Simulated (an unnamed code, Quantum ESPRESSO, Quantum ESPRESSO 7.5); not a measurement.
**Gate doping of F-SiSi-F chair, 1 layer**

Aim: where the induced charge goes and how the bands change when F-SiSi-F chair, 1 layer is doped by a gate.

Program: Quantum ESPRESSO 7.5. Level of theory: plane-wave DFT, PBE, GBRV ultrasoft pseudopotentials (geometry by the unnamed code with PAW datasets; geometry under PBE). Results are calculated unless marked as measured.

### 1. The structure

The cell holds 4 atoms: 2 F and 2 Si. Cell: a = 3.663 Å, b = 3.663 Å, c = 26.100 Å, α = 90.0°, β = 90.0°, γ = 120.0°. Vacuum lies along c.

This sheet is a model structure: its symmetry is held, and its stability is not tested here.

### 2. Relaxation with the unnamed code

The geometry comes first, from a plane-wave PAW code, so that the later runs on this slab share one structure.

Input file input.yaml:

```yaml
crystal:
  lattice:
    - [3.663, 0.0, 0.0]
    - [-1.8315, 3.1722510541, 0.0]
    - [0.0, 0.0, 26.1]
  atoms:
    - { symbol: F, position: [0.6666666667, 0.3333333333, 0.4214559387] }
    - { symbol: Si, position: [0.6666666667, 0.3333333333, 0.4858237548] }
    - { symbol: Si, position: [0.3333333333, 0.6666666667, 0.5141762452] }
    - { symbol: F, position: [0.3333333333, 0.6666666667, 0.5785440613] }
kpoints:
  mp_grid: { grid: [12, 12, 1] }
hamiltonian:
  xc: pbe
scf:
  occupations: { method: fermi_dirac, width: 0.05 }
  convergence: { dr2_threshold: 1.0e-08 }
efield:
  axis: 3
  dipole_correction: true
  ramp_position: 0.97
  ramp_width: 0.04
relax:
  f_tol: 0.01
  cell: { fix: [c, alpha, beta] }
output:
  write_potential: true
  write_density: true
  volumetric_format: npy
```

Command:

```sh
$ dft run input.yaml --threads 4 --pin off --max-ram 8192MiB --backend cpu --events-out ev --progress --plain --runs-dir out
```

Numbers of over 12 decimals in the logs are rounded to 6 here.

The log of the run:

```text
Warning: relax.cell: scf.convergence.dr2_threshold = 1e-8 eV is looser than the 4e-10 eV advised for a relaxation that steers and ends on the stress (1e-10 eV for each atom of the cell: 4). What an SCF threshold leaves in a stress goes as its square root, and in the free energy as the threshold itself, and one threshold admits the most on a small cell: [figures from the program's tests cut] Set scf.convergence.dr2_threshold to 4e-10 eV or tighter. The threshold is an SCF's pass mark: one that does not reach it within its budget of iterations ends unconverged, or closes short of it on a stop that the run arms, and scf.convergence.dr2_threshold's page says what that costs each kind of run
Engine: dft, aarch64-unknown-linux-gnu
Pseudopotentials: kind: paw
Pseudopotential: F, paw, valence charge 7, recommended cutoff 420 eV (normal), F.paw
Pseudopotential: Si, paw, valence charge 4, recommended cutoff 420 eV (normal), Si.paw
Functional definition: PBE
  parameter kappa = 0.804
  parameter beta = 0.066725
  exchange = pbe_x(kappa = kappa, mu = beta*pi^2/3)
  correlation = pbe_c(beta = beta)
Crystal: 4 atoms, lattice volume = 303.281 Å³
Basis set: ecut = 420 eV, 5847 PW (Γ), exchange–correlation on 50×50×360 points (8 copies of the dense FFT grid, shifted against one another)
Bands: 15, of which v1, the nominal top of the filled ones, is band 11 counted from 1 (10 counted from 0)
Symmetry: 6 space group operations
k-points: 19 of 144 (time reversal used)
Non-local potential: F, projectors of the file, l = 0: 2, l = 1: 2, l = 2: 1
Non-local potential: Si, projectors of the file, l = 0: 2, l = 1: 2, l = 2: 2
PAW form: soft (Blöchl's): semilocal exchange-correlation on the pseudo side does not see the compensation charge
PAW one-centre angular grid: F, 110 points (default); XC on 64 Gauss nodes
PAW one-centre angular grid: Si, 110 points (default); XC on 64 Gauss nodes
Initial density: superposition of atomic densities (neutral atoms: chi_scale 0, normalization atom), corrected by the library's trained network
Initial wavefunctions: pseudopotential atomic-orbital guess
Functional: x = pbe(κ = 0.804, μ = 0.219515), c = pbe(β = 0.066725)
SCF iter   1: F=—  HF=-2889.117853 eV  |F-HF|=—  |Δ(HF+E_count)|=         —  Δρ=2.39e-3  dr2=2.01e-2  ethr=1.77e-3  p=-0.000 e·Å  D=-2.06e-6 V/Å  ΔV_dip=0.00 eV  dr2_dipole=8.78e-10  V_vac-E_F(+/−)=6.24/6.24 eV  ⟨swp⟩=9.3  Hψ=2307  notcnv=0
efield: sawtooth ramp at fractional position 0.9700 (set: `efield.ramp_position`, or a place that a band, a saddle search or an elastic batch's reference lends), width 0.0400; the density the first Hamiltonian is built on has a dipole p = -0.000 e·Å; the dipole correction subtracts the counter field D = -2.06e-6 V/Å, which shifts the + side's vacuum level by +0.00 eV against the − side's; the planar-averaged density in the ramp window peaks in size at 3.2e-6 e/Å³
preconditioner: auto → LDOS  [insulator: Δε(μ)=0.185 eV  Ē_g=9.769 eV  σ=0.050 eV  W_gap=0.71  n_scr=14 (ndim 8)  ℏωp=9.0 eV  f_vac=0.753  D(μ)=0.10/eV (n_scr^D=2)  ε∞_Penn≈1.9  β→1.0]
SCF iter   2: F=—  HF=-2889.114898 eV  |F-HF|=—  |Δ(HF+E_count)|=   2.95e-3  Δρ=9.37e-4  dr2=2.14e-3  ethr=9.13e-5  p=0.000 e·Å  D=1.85e-5 V/Å  ΔV_dip=-0.00 eV  dr2_dipole=7.92e-9  V_vac-E_F(+/−)=6.72/6.72 eV  ⟨swp⟩=3.1  Hψ=701  notcnv=0
SCF iter   3: F=—  HF=-2889.114322 eV  |F-HF|=—  |Δ(HF+E_count)|=   5.76e-4  Δρ=7.05e-4  dr2=8.47e-4  ethr=9.72e-6  p=-0.000 e·Å  D=-2.42e-5 V/Å  ΔV_dip=0.00 eV  dr2_dipole=1.20e-8  V_vac-E_F(+/−)=6.65/6.65 eV  ⟨swp⟩=2.1  Hψ=561  notcnv=0
SCF iter   4: F=—  HF=-2889.114113 eV  |F-HF|=—  |Δ(HF+E_count)|=   2.10e-4  Δρ=1.21e-4  dr2=4.85e-5  ethr=3.85e-6  p=0.000 e·Å  D=3.06e-6 V/Å  ΔV_dip=-0.00 eV  dr2_dipole=4.08e-10  V_vac-E_F(+/−)=6.66/6.66 eV  ⟨swp⟩=2.0  Hψ=503  notcnv=0
SCF iter   5: F=—  HF=-2889.113799 eV  |F-HF|=—  |Δ(HF+E_count)|=   3.14e-4  Δρ=2.46e-5  dr2=1.74e-6  ethr=2.20e-7  p=-0.000 e·Å  D=-2.54e-7 V/Å  ΔV_dip=0.00 eV  dr2_dipole=5.70e-12  V_vac-E_F(+/−)=6.67/6.67 eV  ⟨swp⟩=2.0  Hψ=414  notcnv=0
SCF iter   6: F=—  HF=-2889.113823 eV  |F-HF|=—  |Δ(HF+E_count)|=   2.37e-5  Δρ=3.81e-6  dr2=3.03e-8  ethr=7.91e-9  p=-0.000 e·Å  D=-8.80e-7 V/Å  ΔV_dip=0.00 eV  dr2_dipole=1.55e-11  V_vac-E_F(+/−)=6.67/6.67 eV  ⟨swp⟩=2.0  Hψ=456  notcnv=0
SCF iter   7: F=-2889.113823 eV  HF=-2889.113823 eV  |F-HF|=2.53e-9  |Δ(HF+E_count)|=   1.00e-7  Δρ=1.47e-6  dr2=5.33e-9  ethr=4.55e-11  p=-0.000 e·Å  D=-2.60e-6 V/Å  ΔV_dip=0.00 eV  dr2_dipole=1.34e-10  V_vac-E_F(+/−)=6.67/6.67 eV  ⟨swp⟩=9.3  Hψ=1965  notcnv=0
SCF 1 converged in 7 iterations: F = -2889.113823 eV  dr2 = 5.33e-9
  greatest PAW one-centre occupation: 0.932 electrons in one spin orbital (limit 2), on the F atom at site 0 (counted from 0), in its partial waves of l = 0
relax step   1: F+E_penalty+E_count = -2889.11382288 eV  Δ(F+E_penalty+E_count) = +0.000e0 eV  max|allowed force component| = 2.170e0 eV/Å  Δτ_max = 0.0000 Å  P = +1.225 GPa  Ω = 303.281 Å³  fix = [c, alpha, beta]  reactions: c -2.196 GPa  (7 SCF iters, accepted)
Crystal: 4 atoms, lattice volume = 330.440 Å³
Basis set: ecut = 420 eV, 6447 PW (Γ), exchange–correlation on 50×50×360 points (8 copies of the dense FFT grid, shifted against one another)
Initial density: handed on by an earlier stage of this run
Initial wavefunctions: those handed on with the density
iter 1 solved again at ethr=1.83e-4 eV; its pass at ethr=3.10e-3 eV (dr2=4.04e-2 eV) is discarded
SCF iter   1: F=—  HF=-2889.459161 eV  |F-HF|=—  |Δ(HF+E_count)|=         —  Δρ=5.24e-3  dr2=4.09e-2  ethr=1.83e-4  p=-0.000 e·Å  D=-2.21e-6 V/Å  ΔV_dip=0.00 eV  dr2_dipole=1.69e-10  V_vac-E_F(+/−)=6.33/6.33 eV  ⟨swp⟩=1.7  Hψ=2451  notcnv=0
efield: sawtooth ramp at fractional position 0.9700 (set: `efield.ramp_position`, or a place that a band, a saddle search or an elastic batch's reference lends), width 0.0400; the density the first Hamiltonian is built on has a dipole p = -0.000 e·Å; the dipole correction subtracts the counter field D = -2.21e-6 V/Å, which shifts the + side's vacuum level by +0.00 eV against the − side's; the planar-averaged density in the ramp window peaks in size at 2.1e-6 e/Å³
preconditioner: auto → none  [insulator: Δε(μ)=0.479 eV  Ē_g=9.788 eV  σ=0.050 eV  W_gap=0.98  n_scr=14 (ndim 8)  ℏωp=8.7 eV  f_vac=0.764  D(μ)=0.01/eV (n_scr^D=0)  ε∞_Penn≈1.8]
[...]
relax step   5: F+E_penalty+E_count = -2889.52359022 eV  Δ(F+E_penalty+E_count) = -1.187e-3 eV  max|allowed force component| = 3.702e-3 eV/Å  Δτ_max = 0.0083 Å  P = -0.039 GPa  Ω = 345.529 Å³  energy of the carried Pulay correction = -2.053e-2 eV  fix = [c, alpha, beta]  reactions: c -0.112 GPa  (6 SCF iters, accepted)
[...]
relax step   6: F+E_penalty+E_count = -2889.58569313 eV  Δ(F+E_penalty+E_count) = -6.210e-2 eV  max|allowed force component| = 1.093e-2 eV/Å  Δτ_max = 0.0000 Å  P = +0.247 GPa  Ω = 345.529 Å³  fix = [c, alpha, beta]  reactions: c +0.012 GPa  stress off target by 3.65e-1 GPa on what of the cell is left free  SCF on the basis re-selected at this cell (its energy is not comparable with the rows above)  (6 SCF iters)
[...]
relax step   7: F+E_penalty+E_count = -2889.59187003 eV  Δ(F+E_penalty+E_count) = -6.177e-3 eV  max|allowed force component| = 4.832e-2 eV/Å  Δτ_max = 0.0072 Å  P = +0.111 GPa  Ω = 351.715 Å³  energy of the carried Pulay correction = -3.203e-3 eV  fix = [c, alpha, beta]  reactions: c +0.077 GPa  (7 SCF iters, accepted)
[...]
relax step   8: F+E_penalty+E_count = -2889.59102095 eV  Δ(F+E_penalty+E_count) = +8.491e-4 eV  max|allowed force component| = 2.486e-3 eV/Å  Δτ_max = 0.0036 Å  P = -0.010 GPa  Ω = 355.594 Å³  energy of the carried Pulay correction = -5.466e-3 eV  fix = [c, alpha, beta]  reactions: c +0.002 GPa  (7 SCF iters, accepted)
iter 1 solved again at ethr=7.31e-7 eV; its pass at ethr=3.10e-3 eV (dr2=1.61e-4 eV) is discarded
SCF iter   1: F=—  HF=-2889.597084 eV  |F-HF|=—  |Δ(HF+E_count)|=         —  Δρ=1.32e-4  dr2=9.41e-6  ethr=7.31e-7  p=0.000 e·Å  D=6.56e-7 V/Å  ΔV_dip=-0.00 eV  dr2_dipole=7.46e-12  V_vac-E_F(+/−)=6.08/6.08 eV  ⟨swp⟩=3.0  Hψ=3034  notcnv=0
efield: sawtooth ramp at fractional position 0.9700 (set: `efield.ramp_position`, or a place that a band, a saddle search or an elastic batch's reference lends), width 0.0400; the density the first Hamiltonian is built on has a dipole p = 0.000 e·Å; the dipole correction subtracts the counter field D = 6.56e-7 V/Å, which shifts the + side's vacuum level by -0.00 eV against the − side's; the planar-averaged density in the ramp window peaks in size at 1.0e-6 e/Å³
preconditioner: auto → none  [insulator: Δε(μ)=0.683 eV  Ē_g=9.728 eV  σ=0.050 eV  W_gap=1.00  n_scr=14 (ndim 8)  ℏωp=8.4 eV  f_vac=0.768  D(μ)=0.00/eV (n_scr^D=0)  ε∞_Penn≈1.7]
SCF iter   2: F=—  HF=-2889.596879 eV  |F-HF|=—  |Δ(HF+E_count)|=   2.05e-4  Δρ=5.79e-5  dr2=4.43e-6  ethr=4.28e-8  p=0.000 e·Å  D=2.03e-6 V/Å  ΔV_dip=-0.00 eV  dr2_dipole=1.16e-11  V_vac-E_F(+/−)=6.08/6.08 eV  ⟨swp⟩=2.1  Hψ=492  notcnv=0
SCF iter   3: F=—  HF=-2889.596963 eV  |F-HF|=—  |Δ(HF+E_count)|=   8.40e-5  Δρ=3.46e-5  dr2=9.14e-7  ethr=2.01e-8  p=0.000 e·Å  D=3.96e-7 V/Å  ΔV_dip=-0.00 eV  dr2_dipole=1.34e-11  V_vac-E_F(+/−)=6.07/6.07 eV  ⟨swp⟩=2.3  Hψ=488  notcnv=0
SCF iter   4: F=—  HF=-2889.597018 eV  |F-HF|=—  |Δ(HF+E_count)|=   5.47e-5  Δρ=2.86e-6  dr2=1.08e-8  ethr=4.16e-9  p=0.000 e·Å  D=2.04e-6 V/Å  ΔV_dip=-0.00 eV  dr2_dipole=1.12e-11  V_vac-E_F(+/−)=6.07/6.07 eV  ⟨swp⟩=2.0  Hψ=482  notcnv=0
SCF iter   5: F=-2889.597020 eV  HF=-2889.597020 eV  |F-HF|=1.53e-7  |Δ(HF+E_count)|=   2.21e-6  Δρ=8.56e-7  dr2=2.15e-9  ethr=4.55e-11  p=-0.000 e·Å  D=-9.80e-7 V/Å  ΔV_dip=0.00 eV  dr2_dipole=9.43e-11  V_vac-E_F(+/−)=6.08/6.07 eV  ⟨swp⟩=12.9  Hψ=2320  notcnv=0
SCF 9 converged in 5 iterations: F = -2889.597020 eV  dr2 = 2.15e-9
relax step   9: F+E_penalty+E_count = -2889.59702021 eV  Δ(F+E_penalty+E_count) = -5.999e-3 eV  max|allowed force component| = 1.347e-3 eV/Å  Δτ_max = 0.0000 Å  P = +0.001 GPa  Ω = 355.594 Å³  fix = [c, alpha, beta]  reactions: c -0.002 GPa  stress off target by 3.23e-3 GPa on what of the cell is left free  SCF on the basis re-selected at this cell (its energy is not comparable with the rows above)  (5 SCF iters)
basis re-selected at this cell: Δ(F+E_penalty+E_count) = -5.999e-3 eV, ΔP = +0.011 GPa vs the last step (what re-selecting the basis moved, of the pressure what is left beyond the Pulay correction that the steps carried, after the strain that the cell walked since its last selection, with what the two solves' SCF thresholds leave and, on support functions, any second-order correction that the steps lacked; it is no m [...]
WARN: The output density's exchange-correlation potential varies sharply where the density is thin. Do not read a vacuum level from v_tot or v_xc, or from such a field of the output density. On a cell that repeats whose density bears no net charge and no dipole along the vacuum's axis use v_es (v_loc + v_h of the components); under efield.dipole_correction with no amplitude use v_es + v_field, which holds any externa [...]
SCF converged after 5 iterations
Free energy (F): -2889.597020 eV
Harris-Foulkes:  -2889.597020 eV  (|F-HF|=1.53e-7)
Internal energy: -2889.597000 eV  (E = F + TS)
E sigma→0 (E₀):  -2889.597010 eV
Entropy (-TS):   -0.000020 eV (-0.005 meV/atom)
Fermi energy:    -4.108248 eV
Dipole field:    D = 0.000009 V/Å  (p = 0.000017 e·Å, saw-weighted, corrected)
Work function:   Φ+ = 6.0749 eV   Φ− = 6.0751 eV
Levels:          The Fermi level and band energies are counted from a zero that moves with the ramp; work functions are not
--- Per-component energies (eV) ---
  E_band       = -291.702173
  E_kinetic    = 494.791139
  E_local      = -10222.627239  (includes V_loc(G=0)·N_el)
  E_nonlocal   = 197.122033
  E_hartree    = 4836.328985
  E_xc         = -269.081934
  E_vxc        = -296.766350  (∫ρ·V_xc dr)
  E_paw        = -1426.367894  (= ΣΔE_a)
  E_vpaw       = -136.883471  (= ΣTr[D̂ρ^β])
  E_aug_tail   = 0.004125  (compensation charges beyond the density's cutoff)
  E_efield     = 0.000000  (sawtooth field / dipole correction)
  E_vefield    = -0.000051  (∫n·V_field dr)
  E_ewald      = 3500.233783
  E_smearing   = -0.000020  (= −TS)
  E_closure    = -0.000000  (closes the sum)
  Σ components = -2889.597020   (vs F -2889.597020, Δ=0.00e0)
--- Forces (eV/Å), atoms counted from 1 ---
  atom   1  F      0.00000000     0.00000000     0.00134661
  atom   2  Si     0.00000000     0.00000000    -0.00114751
  atom   3  Si    -0.00000000    -0.00000000     0.00113957
  atom   4  F      0.00000000    -0.00000000    -0.00134202
  max |Σ_I F_I| component: 3.35e-6 eV/Å
--- Stress (GPa, compression-positive) ---
        0.003228       0.000000       0.000000
       -0.000000       0.003228      -0.000000
        0.000000      -0.000000      -0.002298
  P = ⅓ Tr σ = 0.0014 GPa (0.014 kbar)
--- Band table (eV; the first three rows and the last of 19) ---
  k-point 0: bands = [... 7 lower, -9.4781, -9.4781, -4.4725, -4.4725, -3.7898, -0.8084, -0.7650, -0.7650]
  k-point 1: bands = [... 7 lower, -9.4803, -9.4654, -5.0543, -4.5929, -3.5026, -0.9277, -0.4879, -0.3512]
  k-point 2: bands = [... 7 lower, -9.4875, -9.4312, -6.0058, -4.8651, -3.1477, -1.2558, 0.2482, 0.6878]
  k-point 18: bands = [... 7 lower, -9.6763, -8.7038, -8.7038, -6.9298, -0.0548, -0.0548, 1.7451, 1.7507]
--- Relaxed structure (7 steps of the walk, 7 accepted, 2 SCFs on fresh bases) ---
  F+E_penalty+E_count = -2889.59702021 eV   max|allowed force component| = 1.347e-3 eV/Å   (the final SCF, on the basis selected at the relaxed cell)
  cell:  # Å, volume = 355.5936 Å³
    - [3.966354, 0.0, 0]
    - [-1.983177, 3.434963, 0]
    - [0, 0, 26.1]
  atoms:
    - { symbol: F, position: [0.666667, 0.333333, 0.424219] }
    - { symbol: Si, position: [0.666667, 0.333333, 0.486577] }
    - { symbol: Si, position: [0.333333, 0.666667, 0.513423] }
    - { symbol: F, position: [0.333333, 0.666667, 0.575781] }
```

The job ended after 20 s (4 threads of Arm Neoverse V1, shared host; peak memory 0.57 GiB; 76 s of CPU time).

The steps of the relaxation:

```csv
step,energy less that of the first step (eV),largest force component (eV/Å),pressure (GPa),volume (Å³)
1,0.0000,2.1700,1.22,303.28
2,-0.3372,1.2591,0.27,330.44
3,-0.4088,0.1925,-0.10,344.14
4,-0.4086,0.0785,0.01,346.26
5,-0.4098,0.0037,-0.04,345.53
6*,-0.4719,0.0109,0.25,345.53
7,-0.4780,0.0483,0.11,351.72
8,-0.4772,0.0025,-0.01,355.59
9*,-0.4832,0.0013,0.00,355.59
```

Relaxation steps marked * repeat the geometry before them on a plane-wave basis chosen anew for their cell, so energy and pressure can jump there.

Forces are held to the 6 operations that the run works with; a distortion that breaks them can't arise in this run.

```csv
cell as run,before,after,change
a (Å),3.663,3.966,+8.3 %
b (Å),3.663,3.966,+8.3 %
```

The atoms that moved most (Å, along periodic axes as changes of fractional coordinates times the final cell, across vacuum about the mean position):

```csv
atom,dx,dy,dz,length
F4,0.000,0.000,-0.072,0.072
F1,0.000,0.000,0.072,0.072
Si2,0.000,0.000,0.020,0.020
Si3,0.000,0.000,-0.020,0.020
```

Final coordinates:

```xyz
4
Lattice="3.9664 0.0000 0.0000 -1.9832 3.4350 0.0000 0.0000 0.0000 26.1000" Properties=species:S:1:pos:R:3
F     1.9832    1.1450   11.0721
Si    1.9832    1.1450   12.6997
Si    0.0000    2.2900   13.4003
F     0.0000    2.2900   15.0279
```

Read from the output:

```
free energy                                                      : -2889.5970 eV
Fermi energy                                                     : -4.108 eV
gap by band count                                                : 0.6827 eV
symmetry operations                                              : 6
dipole along the normal                                          : 1.73e-5 e·Å
vacuum level at the upper face over a Fermi level inside the gap : 6.075 eV
vacuum level at the lower face over a Fermi level inside the gap : 6.075 eV
```

[end of part 1 of 6]

[Logs are printed without paths, hosts, clocks, repeated set-up lines and the standing remarks that a program may print on its own settings, such as how far it seeks lower states.]

[Hosts, paths, dates, database ids (printed as entryN), source tags and the programs' standing remarks are cut or masked in the printed files.]

[Maps of the electrostatic potential energy from the unnamed code leave out the sawtooth potential of an applied field or a dipole correction, so their vacuum need not be flat; planar profiles and work functions include it.]
